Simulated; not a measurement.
# What other settings do to the phonons of Rb2Pt (built on the sites of a database entry of Li2Pd), part 2 of 2

Which inputs matter for the phonons of Rb2Pt (built on the sites of a database entry of Li2Pd), and which break the run?

DFT LDA, scalar-relativistic, plane waves, norm-conserving pseudopotentials.

So far, highest frequency on the path or at a solved wavevector (cm⁻¹): step 3 (response at finite wavevector) 148.

The structure was built from a prototype and need not be the compound's stable phase.

### Step 4. Test: fixed occupations

The change under test: fixed occupations. Fixed occupations suit insulators. Against the base run the input also has a cap on SCF iterations.

File input.yaml:

```yaml
crystal:
  lattice:
    - [5.4012730199, -2.6522e-06, 0.0]
    - [-2.7006342131, 4.6776409741, 0.0]
    - [0.0, 0.0, 3.199767396]
  atoms:
    - { symbol: Rb, position: [0.3333333333, 0.6666666667, 0.5] }
    - { symbol: Rb, position: [0.6666666667, 0.3333333333, 0.5] }
    - { symbol: Pt, position: [0.0, 0.0, 0.0] }
kpoints:
  mp_grid: { grid: [10, 10, 16] }
hamiltonian:
  xc: lda
  pseudopotentials: { kind: nc }
scf:
  occupations: { method: fixed }
  max_iter: 70
output:
  eigenvalues: true
phonons:
  method: dfpt
  qmesh: [2, 2, 2]
  temperatures: { t_max: 1000, t_step: 50 }
  qpath:
    path:
      - [[0.0, 0.0, 0.0], [0.5, 0.0, 0.0], [0.33333333, 0.33333333, 0.0], [0.0, 0.0, 0.0], [0.0, 0.0, 0.5], [0.5, 0.0, 0.5], [0.33333333, 0.33333333, 0.5], [0.0, 0.0, 0.5]]
      - [[0.5, 0.0, 0.5], [0.5, 0.0, 0.0]]
      - [[0.33333333, 0.33333333, 0.5], [0.33333333, 0.33333333, 0.0]]
    npoints: 10
```

Run with:

```sh
$ dft run input.yaml --threads 8 --pin off --max-ram 14336MiB --backend cpu --events-out ev --progress --plain --runs-dir out
```

The program printed:

```text
Warning: phonons: the dynamical matrix that this run interpolates holds no multipole term above the dipole-dipole one, and a site of this crystal is no centre of inversion, so its interpolated transverse optical and acoustic branches and sound speeds can stay off near Gamma, and the density of states and the thermodynamics with them. What a run solves at a wave vector of phonons.qpoints, Gamma apart, where the deck admits one, is free of this, and under fd what a larger phonons.supercell samples
Engine: dft, aarch64-unknown-linux-gnu
Pseudopotentials: kind: nc
Pseudopotential: Rb, nc, valence charge 9, recommended cutoff 571.439111 eV (normal), Rb.nc.paw (PseudoDojo's, or run here from an input of PseudoDojo's: the run reads no file of this project's for it)
Pseudopotential: Pt, nc, valence charge 18, recommended cutoff 1142.878222 eV (normal), Pt.nc.paw (PseudoDojo's, or run here from an input of PseudoDojo's: the run reads no file of this project's for it)
Functional definition: SPW92
  exchange = slater_x
  correlation = pw_c
Crystal: 3 atoms, lattice volume = 80.843 Å³
Basis set: ecut = 1142.878222 eV, 7103 PW (Γ), exchange–correlation on 120×120×72 points (8 copies of the dense FFT grid, shifted against one another)
Bands: 22, of which v1, the nominal top of the filled ones, is band 18 counted from 1 (17 counted from 0)
Symmetry: 24 space group operations
k-points: 126 of 1600
Non-local potential: Rb, projectors of the file, l = 0: 2, l = 1: 2, l = 2: 2
Non-local potential: Pt, projectors of the file, l = 0: 2, l = 1: 2, l = 2: 2, l = 3: 2
Initial density: superposition of atomic densities (chi_scale 0.1, normalization cell, long waves kept (reshape's long-wave potential 0.00 eV rms))
Initial wavefunctions: pseudopotential atomic-orbital guess
Functional: x = slater, c = lda
SCF iter   1: F=—  HF=-5040.557767 eV  |F-HF|=—  |Δ(HF+E_count)|=         —  Δρ=2.50e-1  dr2=1.13e2  ethr=3.10e-3  ⟨swp⟩=5.0  Hψ=12491  notcnv=0  defer=115
preconditioner: auto → Resta (q_TF=auto, 2.384 Å⁻¹)  ε∞=5.5  [insulator: Δε(μ)=0.002 eV  Ē_g=9.550 eV  n_scr=26 (ndim 8)  ℏωp=20.2 eV  f_vac=0.000  ε∞_Penn≈5.5]
SCF iter   2: F=—  HF=-5038.509887 eV  |F-HF|=—  |Δ(HF+E_count)|=    2.05e0  Δρ=1.47e-1  dr2=2.73e1  ethr=3.10e-3  ⟨swp⟩=4.2  Hψ=10109  notcnv=0  defer=199
SCF iter   3: F=—  HF=-5032.007927 eV  |F-HF|=—  |Δ(HF+E_count)|=    6.50e0  Δρ=6.06e-2  dr2=6.06e0  ethr=3.10e-3  ⟨swp⟩=3.2  Hψ=6772  notcnv=0  defer=237
SCF iter   4: F=—  HF=-5030.804020 eV  |F-HF|=—  |Δ(HF+E_count)|=    1.20e0  Δρ=2.11e-2  dr2=9.90e-1  ethr=3.10e-3  ⟨swp⟩=2.7  Hψ=4953  notcnv=0  defer=243
SCF iter   5: F=—  HF=-5030.678985 eV  |F-HF|=—  |Δ(HF+E_count)|=   1.25e-1  Δρ=1.61e-2  dr2=4.82e-1  ethr=2.75e-3  ⟨swp⟩=1.0  Hψ=3589  notcnv=0  defer=192
[...]
SCF 2 converged in 3 iterations: F = -5030.593380 eV  dr2 = 6.10e-11
NSCF: frozen V_eff on 447 k-points
NSCF: frozen V_eff on 447 k-points
[...]
WARN: response: filled and empty bands overlap between k-points by at least 1.432248 eV. The response is that of the bands as a fill by count takes them. With its lowest levels filled, this crystal is a metal, whose carriers screen fields and displacements
DFPT response loops at Γ: preconditioner auto → none (the input reference at scf.mixing.eps_inf says where Resta's filter doesn't serve); β = 0.50; Broyden in place of MSR1
phonons: the run's symmetry doesn't show that the Born effective charges vanish, and it interpolates frequencies without the dipole-dipole term. In a polar insulator or semiconductor they then lack LO-TO splitting, and the branches near Gamma, sound speeds, density of states, thermodynamics and thermal conductivity can be off. Where the input admits it, phonons.dielectric: true or phonons.non_analytic_term supplies t [...]
NSCF: frozen V_eff on 126 k-points
WARN: eigensolver did not converge (k=7): 4 band(s) unlocked after 20 sweeps at ethr=1.17e-12 eV (storage-precision floor; scheduled 1.00e-12 eV) (lowest unlocked band 18, counted from 0; max residual 3.56e-5 eV among the unlocked bands, 3.56e-5 eV over every band; other slots of this pass that fall short are told together in one closing line; warning suppressed until the next SCF loop or pass starts)
NSCF: frozen V_eff on 279 k-points
DFPT response loops at q = (0, 0, 0) (fractional): mixed as the last ones told, above
NSCF: frozen V_eff on 558 k-points
Step failed. What follows is not a result of the run: it is the report of the last solve that finished, which converged after 14 SCF iterations.
Free energy (F): -5030.593380 eV
Harris-Foulkes:  -5030.593380 eV  (|F-HF|=0.00e0)
Internal energy: -5030.593380 eV  (E = F + TS)
E sigma→0 (E₀):  -5030.593380 eV
Fermi energy:    11.509496 eV
--- Per-component energies (eV) ---
  E_band       = -409.490205
  E_kinetic    = 1416.741815
  E_local      = -3571.866980  (includes V_loc(G=0)·N_el)
  E_nonlocal   = 147.833804
  E_hartree    = 1174.729935
  E_xc         = -1027.645749
  E_vxc        = -751.658742  (∫ρ·V_xc dr)
  E_ewald      = -3170.386205
  E_smearing   = -0.000000  (= −TS)
  E_closure    = -0.000000  (closes the sum)
  Σ components = -5030.593380   (vs F -5030.593380, Δ=0.00e0)
--- Band table (eV; the first three rows and the last of 126) ---
  k-point 0: bands = [... 14 lower, 8.8135, 8.8135, 9.6275, 9.6275, 12.1109, 12.1109, 12.8852, 14.0249]
  k-point 1: bands = [... 14 lower, 8.8033, 8.8033, 9.5528, 9.5528, 12.1957, 12.1957, 13.0524, 14.2422]
  k-point 2: bands = [... 14 lower, 8.7716, 8.7716, 9.3622, 9.3622, 12.4134, 12.4134, 13.5301, 14.8719]
  k-point 125: bands = [... 14 lower, 8.4327, 8.8948, 8.9340, 11.4331, 11.6808, 11.7474, 12.0721, 15.0403]
End of that report.
Error: the response at this wavevector couples the highest filled band at k = (0, 0.2, 0) + q (solve channel 0), 11.425591 eV, to an empty band under it a wavevector away, 11.150133 eV, and its solver takes only pairs whose filled levels lie under their empty ones. Fill the bands by a smearing (scf.occupations.method), at a wavevector that carries the k mesh onto itself
```

It took 2.4 min on 8 threads of Arm Neoverse V2, shared host; peak memory 8 GiB.

The run ended with an error after its SCF cycle had converged; no result of it is taken.

The fault put into the input: fixed occupations on a metal.

### Step 5. Test: symmetry off

The change under test: symmetry off. The result should not change, only the cost. Against the base run the input also has no q mesh and a 9×9×16 k mesh.

File input.yaml:

```yaml
crystal:
  lattice:
    - [5.4012730199, -2.6522e-06, 0.0]
    - [-2.7006342131, 4.6776409741, 0.0]
    - [0.0, 0.0, 3.199767396]
  atoms:
    - { symbol: Rb, position: [0.3333333333, 0.6666666667, 0.5] }
    - { symbol: Rb, position: [0.6666666667, 0.3333333333, 0.5] }
    - { symbol: Pt, position: [0.0, 0.0, 0.0] }
  symmetry: { detect: false }
kpoints:
  mp_grid: { grid: [9, 9, 16] }
hamiltonian:
  xc: lda
  pseudopotentials: { kind: nc }
scf:
  occupations: { method: methfessel_paxton, width: 0.2 }
output:
  eigenvalues: true
phonons:
  method: dfpt
```

The program printed:

```text
Engine: dft, aarch64-unknown-linux-gnu
Pseudopotentials: kind: nc
Pseudopotential: Rb, nc, valence charge 9, recommended cutoff 571.439111 eV (normal), Rb.nc.paw (PseudoDojo's, or run here from an input of PseudoDojo's: the run reads no file of this project's for it)
Pseudopotential: Pt, nc, valence charge 18, recommended cutoff 1142.878222 eV (normal), Pt.nc.paw (PseudoDojo's, or run here from an input of PseudoDojo's: the run reads no file of this project's for it)
Functional definition: SPW92
  exchange = slater_x
  correlation = pw_c
Crystal: 3 atoms, lattice volume = 80.843 Å³
Basis set: ecut = 1142.878222 eV, 7103 PW (Γ), exchange–correlation on 120×120×72 points (8 copies of the dense FFT grid, shifted against one another)
Bands: 22, of which v1, the nominal top of the filled ones, is band 18 counted from 1 (17 counted from 0)
Symmetry: 1 space group operations
k-points: 649 of 1296 (time reversal used)
Non-local potential: Rb, projectors of the file, l = 0: 2, l = 1: 2, l = 2: 2
Non-local potential: Pt, projectors of the file, l = 0: 2, l = 1: 2, l = 2: 2, l = 3: 2
Initial density: superposition of atomic densities (chi_scale 0.1, normalization cell, long waves kept (reshape's long-wave potential 0.00 eV rms))
Initial wavefunctions: pseudopotential atomic-orbital guess
Functional: x = slater, c = lda
SCF iter   1: F=—  HF=-5040.647709 eV  |F-HF|=—  |Δ(HF+E_count)|=         —  Δρ=2.46e-1  dr2=1.09e2  ethr=3.10e-3  ⟨swp⟩=7.8  Hψ=176950  notcnv=0
automatic band count: the SCF goes on with 26 bands, as 22 were too few: they end inside the smearing window of the response
preconditioner: auto → Kerker (q_TF=auto, 2.384 Å⁻¹)  [metal: Δε(μ)=0.011 eV  Ē_g=10.995 eV  σ=0.200 eV  W_gap=0.05  n_scr=26 (ndim 8)  ℏωp=20.2 eV  f_vac=0.000  D(μ)=4.48/eV (n_scr^D=44)]
SCF iter   2: F=—  HF=-5033.486027 eV  |F-HF|=—  |Δ(HF+E_count)|=    7.16e0  S|Δr|=    0.00e0  Δρ=1.04e-1  dr2=1.18e1  ethr=3.10e-3  ⟨swp⟩=4.8  Hψ=63771  notcnv=0  defer=1084
SCF iter   3: F=—  HF=-5031.019003 eV  |F-HF|=—  |Δ(HF+E_count)|=    2.47e0  S|Δr|=    0.00e0  Δρ=3.62e-2  dr2=1.56e0  ethr=3.10e-3  ⟨swp⟩=2.3  Hψ=36948  notcnv=0  defer=1476
SCF iter   4: F=—  HF=-5030.709527 eV  |F-HF|=—  |Δ(HF+E_count)|=   3.09e-1  S|Δr|=    0.00e0  Δρ=6.68e-3  dr2=1.96e-2  ethr=3.10e-3  ⟨swp⟩=2.0  Hψ=27417  notcnv=0  defer=1500
SCF iter   5: F=—  HF=-5030.706473 eV  |F-HF|=—  |Δ(HF+E_count)|=   3.05e-3  S|Δr|=    0.00e0  Δρ=4.27e-3  dr2=1.01e-2  ethr=5.46e-5  ⟨swp⟩=2.0  Hψ=25848  notcnv=0  defer=1500
SCF iter   6: F=—  HF=-5030.704623 eV  |F-HF|=—  |Δ(HF+E_count)|=   1.85e-3  S|Δr|=    0.00e0  Δρ=1.22e-3  dr2=1.34e-3  ethr=2.81e-5  ⟨swp⟩=1.0  Hψ=15371  notcnv=0  defer=1500
SCF iter   7: F=—  HF=-5030.704524 eV  |F-HF|=—  |Δ(HF+E_count)|=   9.98e-5  S|Δr|=    0.00e0  Δρ=3.46e-4  dr2=4.17e-5  ethr=3.71e-6  ⟨swp⟩=2.2  Hψ=19948  notcnv=0  defer=1500
SCF iter   8: F=—  HF=-5030.704523 eV  |F-HF|=—  |Δ(HF+E_count)|=   5.90e-7  S|Δr|=    0.00e0  Δρ=1.56e-4  dr2=5.06e-5  ethr=1.16e-7  ⟨swp⟩=2.0  Hψ=26078  notcnv=0  defer=1500
SCF iter   9: F=—  HF=-5030.704516 eV  |F-HF|=—  |Δ(HF+E_count)|=   6.92e-6  S|Δr|=    0.00e0  Δρ=7.01e-5  dr2=1.09e-5  ethr=1.16e-7  ⟨swp⟩=1.0  Hψ=15364  notcnv=0  defer=1500
SCF iter  10: F=—  HF=-5030.704514 eV  |F-HF|=—  |Δ(HF+E_count)|=   2.53e-6  S|Δr|=    0.00e0  Δρ=1.48e-5  dr2=3.41e-7  ethr=3.02e-8  ⟨swp⟩=2.0  Hψ=17326  notcnv=0  defer=1500
SCF iter  11: F=—  HF=-5030.704631 eV  |F-HF|=—  |Δ(HF+E_count)|=   1.17e-4  S|Δr|=    0.00e0  Δρ=2.95e-6  dr2=5.57e-9  ethr=9.48e-10  ⟨swp⟩=1.9  Hψ=21568  notcnv=0  defer=1500
SCF iter  12: F=—  HF=-5030.704631 eV  |F-HF|=—  |Δ(HF+E_count)|=  2.49e-10  S|Δr|=    0.00e0  Δρ=6.29e-7  dr2=2.83e-10  ethr=1.55e-11  ⟨swp⟩=2.3  Hψ=27637  notcnv=0  defer=1500
SCF iter  13: F=—  HF=-5030.704631 eV  |F-HF|=—  |Δ(HF+E_count)|=  2.46e-11  S|Δr|=    0.00e0  Δρ=2.16e-7  dr2=5.20e-11  ethr=1.00e-12  ⟨swp⟩=2.2  Hψ=22115  notcnv=0  defer=1500
SCF iter  14: F=-5030.704631 eV  HF=-5030.704631 eV  |F-HF|=9.09e-13  |Δ(HF+E_count)|=  5.46e-12  S|Δr|=    0.00e0  Δρ=4.23e-8  dr2=9.89e-13  ethr=1.00e-12  ⟨swp⟩=14.5  Hψ=102101  notcnv=0
SCF 1 converged in 14 iterations: F = -5030.704631 eV  dr2 = 9.89e-13
DFPT response loops at Γ: preconditioner auto → Kerker (q_TF=auto, 2.384 Å⁻¹) (partly filled bands, converged f_vac=0.000); β = 1.00, the filter's whole step (`scf.mixing.beta` (0.50) is not read by the response loops under this deck's `scf.mixing.preconditioner`; to damp them name `kerker` or `kerker_dos`, under which they read `scf.mixing.beta`, and type it under 1.00, their step now; both keys bind the ground state too); Broyden in place of MSR1
the response loops of the zone centre start from zero, take more passes and end by a threshold: the memory limit or budget leaves too little room for the subspace of the ground state's own states beside the solves, or none could be made (phonons.method)
```

Wall time 3.5 min (8 threads); peak memory 11 GiB.

The run was cut off at the time limit after its SCF cycle had converged; no result of it is taken.

### Step 6. What came out

| Quantity | Value |
| --- | --- |
| highest optical mode at the zone centre (no LO-TO term), base | 137 cm⁻¹ |
| lowest optical zone-centre mode, base | -34.7 cm⁻¹ |

What this shows: With fixed occupations the run ended with an error: fixed occupations on a metal. With symmetry off the run was stopped at its time limit after 208 s, which says nothing on the setting. The base run itself has imaginary modes: it ran to its end, but the structure is not a minimum. The q mesh stands for a supercell only 6.4 Å across, so branches between the solved wavevectors are rough. With no gap, or one that is small against the smearing, the frequencies hang on the k mesh and the smearing, most of all near Kohn anomalies. Spin-orbit coupling is left out, which can matter for the heavy elements here. The starting cell was built on a prototype and not taken from a measurement, so the phase need not exist. These are harmonic frequencies at zero temperature: anharmonic shifts, linewidths and thermal expansion are left out.

[Logs are printed without paths, hosts, clocks, repeated set-up lines and the standing remarks that a program may print on its own settings, such as how far it seeks lower states.]

[Hosts, paths, dates, database ids (printed as entryN), source tags and the programs' standing remarks are cut or masked in the printed files.]
